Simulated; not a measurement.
# Scatterers in a linear As chain, part 2 of 4

Wanted: T(E), conductance and thermopower of the chain with each of a few defects.

DFT LDA, plane waves, PAW; relaxation of a chain's period (the session's first sound run).

So far, channels at the energy nearest the Fermi level, one spin: step 3 (bands of the perfect wire) 3.

## 4. Relaxation of the scattering region

This step: DFT LDA, plane waves, PAW; relaxation of a junction in a chain, ends held.

System of this step: linear As chain, CO set into the chain. The cell holds 16 atoms: 14 As, 1 C and 1 O. Its edges and angles: a = 7.500 Å, b = 7.500 Å, c = 34.668 Å, α = 90.0°, β = 90.0°, γ = 90.0°. Regions: held atoms, 8 atoms (8 As); free atoms, 8 atoms (6 As, 1 C and 1 O). Vacuum lies along a and b. The structure's axis is c.

8 atoms at the defect are free to relax, while 8 stay where the perfect chain has them, so that the ends still repeat as a lead.

input.yaml

```yaml
crystal:
  lattice:
    - [7.5, 0.0, 0.0]
    - [0.0, 7.5, 0.0]
    - [0.0, 0.0, 34.6680378487]
  atoms:
    - { symbol: As, position: [0.5, 0.5, 0.0] }
    - { symbol: As, position: [0.5, 0.5, 0.06587261] }
    - { symbol: As, position: [0.5, 0.5, 0.13174522] }
    - { symbol: As, position: [0.5, 0.5, 0.19761783] }
    - { symbol: As, position: [0.5, 0.5, 0.263490439] }
    - { symbol: As, position: [0.5, 0.5, 0.329363049] }
    - { symbol: As, position: [0.5, 0.5, 0.395235659] }
    - { symbol: As, position: [0.5, 0.5, 0.461108269] }
    - { symbol: As, position: [0.5, 0.5, 0.604764341] }
    - { symbol: As, position: [0.5, 0.5, 0.670636951] }
    - { symbol: As, position: [0.5, 0.5, 0.736509561] }
    - { symbol: As, position: [0.5, 0.5, 0.80238217] }
    - { symbol: As, position: [0.5, 0.5, 0.86825478] }
    - { symbol: As, position: [0.5, 0.5, 0.93412739] }
    - { symbol: C, position: [0.5, 0.5, 0.514543656] }
    - { symbol: O, position: [0.5, 0.5, 0.552042172], spin: 0.3 }
magnetization:
  spin_polarized: true
kpoints:
  mp_grid: { grid: [1, 1, 2] }
scf:
  occupations: { method: fermi_dirac, width: 0.05 }
hamiltonian:
  xc: lda
relax:
  constraints: [{ sites: [0, 1, 2, 3, 10, 11, 12, 13] }]
  f_tol: 0.03
  max_steps: 40
```

The run is started by

```sh
$ dft run input.yaml --threads 4 --pin off --max-ram 8192MiB --backend cpu --events-out ev --progress --plain --runs-dir out
```

Numbers of over 12 decimals in the logs are rounded to 6 here.

What it wrote:

```text
[...]
Crystal: 16 atoms, lattice volume = 1950.077 Å³
Basis set: ecut = 420 eV, 38243 PW (Γ)
Bands: 133, of which v1, the nominal top of the filled ones, is band 110 counted from 1 (109 counted from 0)
Symmetry: 8 space group operations
[...]
k-points: 2
[...]
Starting moments: Σ|m| = 0.3 μB on 1 of 16 sites
[...]
SCF iter  22: F=-67605.004680 eV  HF=-67605.004680 eV  |F-HF|=1.70e-7  |Δ(HF+E_count)|=   5.94e-9  Δρ=1.30e-6 (↑1.30e-6 ↓1.02e-6)  dr2=2.07e-7  dr2_m=1.61e-8  M=0.000 μB ∫|m|=0.001 μB  ethr=4.09e-10  ⟨swp⟩=1.0  Hψ=1036  notcnv=0
[...]
SCF 1 converged in 22 iterations: F = -67605.004680 eV  dr2 = 2.07e-7
[...]
relax step   1: F+E_penalty+E_count = -67605.00468004 eV  Δ(F+E_penalty+E_count) = +0.000e0 eV  max|allowed force component| = 6.186e0 eV/Å  Δτ_max = 0.0000 Å  (22 SCF iters, dr2 threshold 2.25e-5 eV, accepted)
[...]
Starting moments: Σ|m| = 0.3 μB on 1 of 16 sites; this step starts from the density that it was given
[...]
SCF iter   1: F=—  HF=-67605.601515 eV  |F-HF|=—  |Δ(HF+E_count)|=         —  Δρ=1.23e-3 (↑1.18e-3 ↓1.23e-3)  dr2=2.58e-1  dr2_m=1.78e-4  M=0.000 μB ∫|m|=0.003 μB  β_m=0.30  ethr=9.75e-5  ⟨swp⟩=2.0  Hψ=1582  notcnv=0  defer=44
eigensolver tolerance schedule calibrated: the retry pair's looser diagonalisation under-reported the residual by θ = 0.17 (0.11/decade); ethr = c·dr2/N_el runs at the constant in force after the calibration composes with the one it found (an armed cap, an earlier calibration), c = 7.8e-2
[...]
SCF iter   2: F=—  HF=-67605.717450 eV  |F-HF|=—  |Δ(HF+E_count)|=   1.16e-1  Δρ=1.50e-3 (↑1.48e-3 ↓1.50e-3)  dr2=4.47e0  dr2_m=9.43e-5  M=0.000 μB ∫|m|=0.002 μB  β_m=0.09  ethr=9.20e-5  ⟨swp⟩=4.5  Hψ=748  notcnv=0  defer=44  recentre
[...]
SCF iter  11: F=-67605.568260 eV  HF=-67605.568261 eV  |F-HF|=1.25e-6  |Δ(HF+E_count)|=   4.82e-7  Δρ=9.06e-6 (↑9.06e-6 ↓8.13e-6)  dr2=4.16e-6  dr2_m=9.26e-8  M=0.000 μB ∫|m|=0.000 μB  ethr=9.06e-9  ⟨swp⟩=1.5  Hψ=1180  notcnv=0
[...]
SCF 2 converged in 11 iterations: F = -67605.568260 eV  dr2 = 4.16e-6
relax step   2: F+E_penalty+E_count = -67605.56825977 eV  Δ(F+E_penalty+E_count) = -5.636e-1 eV  max|allowed force component| = 3.847e0 eV/Å  Δτ_max = 0.0887 Å  (11 SCF iters, dr2 threshold 1.00e-4 eV, accepted)
[...]
SCF iter  13: F=-67605.949920 eV  HF=-67605.949928 eV  |F-HF|=7.87e-6  |Δ(HF+E_count)|=   1.55e-6  Δρ=7.84e-6 (↑7.84e-6 ↓7.52e-6)  dr2=1.05e-5  dr2_m=1.55e-7  M=-0.000 μB ∫|m|=0.000 μB  ethr=1.85e-8  ⟨swp⟩=1.8  Hψ=1152  notcnv=0
[...]
SCF 3 converged in 13 iterations: F = -67605.949920 eV  dr2 = 1.05e-5
relax step   3: F+E_penalty+E_count = -67605.94991984 eV  Δ(F+E_penalty+E_count) = -3.817e-1 eV  max|allowed force component| = 2.001e0 eV/Å  Δτ_max = 0.1217 Å  (13 SCF iters, dr2 threshold 1.00e-4 eV, accepted)
[...]
relax step   4: F+E_penalty+E_count = -67606.06999133 eV  Δ(F+E_penalty+E_count) = -1.201e-1 eV  max|allowed force component| = 2.415e0 eV/Å  Δτ_max = 0.1799 Å  (12 SCF iters, dr2 threshold 1.00e-4 eV, accepted)
[...]
relax step   5: F+E_penalty+E_count = -67606.12203955 eV  Δ(F+E_penalty+E_count) = -5.205e-2 eV  max|allowed force component| = 8.649e-1 eV/Å  Δτ_max = 0.0794 Å  (12 SCF iters, dr2 threshold 1.00e-4 eV, accepted)
[...]
relax step   6: F+E_penalty+E_count = -67606.12708017 eV  Δ(F+E_penalty+E_count) = -5.041e-3 eV  max|allowed force component| = 9.276e-2 eV/Å  Δτ_max = 0.0143 Å  (7 SCF iters, dr2 threshold 9.59e-5 eV, accepted)
SCF iter   1: F=—  HF=-67606.127834 eV  |F-HF|=—  |Δ(HF+E_count)|=         —  Δρ=6.33e-5 (↑6.33e-5 ↓5.84e-5)  dr2=3.51e-4  dr2_m=1.55e-6  M=-0.000 μB ∫|m|=0.000 μB  β_m=0.30  ethr=6.56e-6  ⟨swp⟩=2.0  Hψ=858  notcnv=0  defer=38
[...]
SCF iter  12: F=-67606.127444 eV  HF=-67606.127444 eV  |F-HF|=3.54e-9  |Δ(HF+E_count)|=   1.60e-9  Δρ=1.69e-7 (↑1.69e-7 ↓1.48e-7)  dr2=4.26e-9  dr2_m=6.75e-11  M=-0.000 μB ∫|m|=0.000 μB  ethr=6.89e-12  ⟨swp⟩=2.0  Hψ=1454  notcnv=0
[...]
SCF 7 converged in 12 iterations: F = -67606.127444 eV  dr2 = 4.26e-9
relax step   7: F+E_penalty+E_count = -67606.12744420 eV  Δ(F+E_penalty+E_count) = -3.640e-4 eV  max|allowed force component| = 1.552e-2 eV/Å  Δτ_max = 0.0091 Å  (12 SCF iters, accepted)
SCF converged after 12 iterations
Magnetization: -0.0000 μB (110.0000 up, 110.0000 down)
Absolute magnetization: 0.0001 μB (∫|ρ↑−ρ↓|, with the PAW one-centre terms)
[...]
Per-site moments (μB) at R_I (Å): [(1.72521959738372e-6, 0.942016), (-2.3212851097461426e-6, 0.942016), (-2.0436992798756368e-7, 0.942016), (1.4732878571254066e-7, 0.925229), (-2.3171239708289765e-6, 0.913120), (1.0723798746884052e-6, 0.898745), (-2.327580726645408e-6, 0.898745), (-3.23449494073895e-7, 0.716241), (-3.338030304396848e-6, 0.880299), (8.249059031029596e-7, 0.880299), (-1.9807318835004953e-6, 0.915289), (-1.4024831929640683e-6, 0.942016), (9.902834519472158e-7, 0.942016), (-3.1429136308414304e-6, 0.942016), (-8.849342137879007e-8, 0.484131), (-1.5438760855027832e-6, 0.484131)]
Free energy (F): -67606.127444 eV
[...]
Internal energy: -67606.026376 eV  (E = F + TS)
E sigma→0 (E₀):  -67606.076910 eV
Entropy (-TS):   -0.101068 eV (-6.317 meV/atom)
Fermi energy:    -2.876769 eV
[...]
--- Forces (eV/Å), atoms counted from 1 ---
  atom   1  As     0.00000000     0.00000000     0.08315058
  atom   2  As    -0.00000000     0.00000000     0.49649169
  atom   3  As     0.00000000     0.00000000    -0.62315035
  atom   4  As    -0.00000000     0.00000000    -0.47622200
  atom   5  As     0.00000000     0.00000000    -0.00140254
  atom   6  As     0.00000000     0.00000000    -0.01013581
  atom   7  As    -0.00000000     0.00000000     0.00586785
  atom   8  As     0.00000000     0.00000000    -0.00250562
  atom   9  As     0.00000000     0.00000000     0.01551611
  atom  10  As    -0.00000000     0.00000000     0.00638477
  atom  11  As     0.00000000     0.00000000     0.14991145
  atom  12  As     0.00000000     0.00000000     0.65834888
  atom  13  As     0.00000000     0.00000000     0.19014180
  atom  14  As     0.00000000     0.00000000    -0.49413185
  atom  15  C      0.00000000     0.00000000     0.00471072
  atom  16  O     -0.00000000     0.00000000    -0.00296483
  max |Σ_I F_I| component: 1.08e-5 eV/Å
--- Relaxed structure (7 steps of the walk, 7 accepted, 0 SCFs on fresh bases) ---
  F+E_penalty+E_count = -67606.12744420 eV   max|allowed force component| = 1.552e-2 eV/Å
  atoms:
    - { symbol: As, position: [0.5, 0.5, 0.0] }
    - { symbol: As, position: [0.5, 0.5, 0.06587261] }
    - { symbol: As, position: [0.5, 0.5, 0.13174522] }
    - { symbol: As, position: [0.5, 0.5, 0.197618] }
    - { symbol: As, position: [0.5, 0.5, 0.262317] }
    - { symbol: As, position: [0.5, 0.5, 0.326169] }
    - { symbol: As, position: [0.5, 0.5, 0.389015] }
    - { symbol: As, position: [0.5, 0.5, 0.459465] }
    - { symbol: As, position: [0.5, 0.5, 0.610949] }
    - { symbol: As, position: [0.5, 0.5, 0.672506] }
    - { symbol: As, position: [0.5, 0.5, 0.736510] }
    - { symbol: As, position: [0.5, 0.5, 0.802382] }
    - { symbol: As, position: [0.5, 0.5, 0.86825478] }
    - { symbol: As, position: [0.5, 0.5, 0.934127] }
    - { symbol: C, position: [0.5, 0.5, 0.509550] }
    - { symbol: O, position: [0.5, 0.5, 0.543404] }
```

Run time: 2.1 min. Hardware: 4 threads of Intel Xeon Platinum 8259CL at 2.50GHz (Skylake/Cascade Lake), shared host; peak memory 4.1 GiB.

Relaxation path:

```tsv
step	energy less that of the first step (eV)	largest force component (eV/Å)
1	0.0000	6.1863
2	-0.5636	3.8467
3	-0.9452	2.0009
4	-1.0653	2.4150
5	-1.1174	0.8649
6	-1.1224	0.0928
7	-1.1228	0.0155
```

Forces are held to the 8 operations that the run works with; a distortion that breaks them can't arise in this run.

The atoms that moved most (Å):

```tsv
atom	dx	dy	dz	length
O16	0.000	0.000	-0.299	0.299
As7	0.000	0.000	-0.216	0.216
As9	0.000	0.000	0.214	0.214
C15	0.000	0.000	-0.173	0.173
As6	0.000	0.000	-0.111	0.111
As10	0.000	0.000	0.065	0.065
As8	0.000	0.000	-0.057	0.057
As5	0.000	0.000	-0.041	0.041
```

Numbers from this step:

* energy at zero smearing: -67606.0769 eV

The largest force component on a free atom ends at 0.016 eV/Å, under the limit of 0.03. C ends nearest to O at 1.17 Å and As at 1.74 Å.

(Continued in part 3 of 4.)

[Logs are printed without paths, hosts, clocks, repeated set-up lines and the standing remarks that a program may print on its own settings, such as how far it seeks lower states.]

[Hosts, paths, dates, database ids (printed as entryN), source tags and the programs' standing remarks are cut or masked in the printed files.]
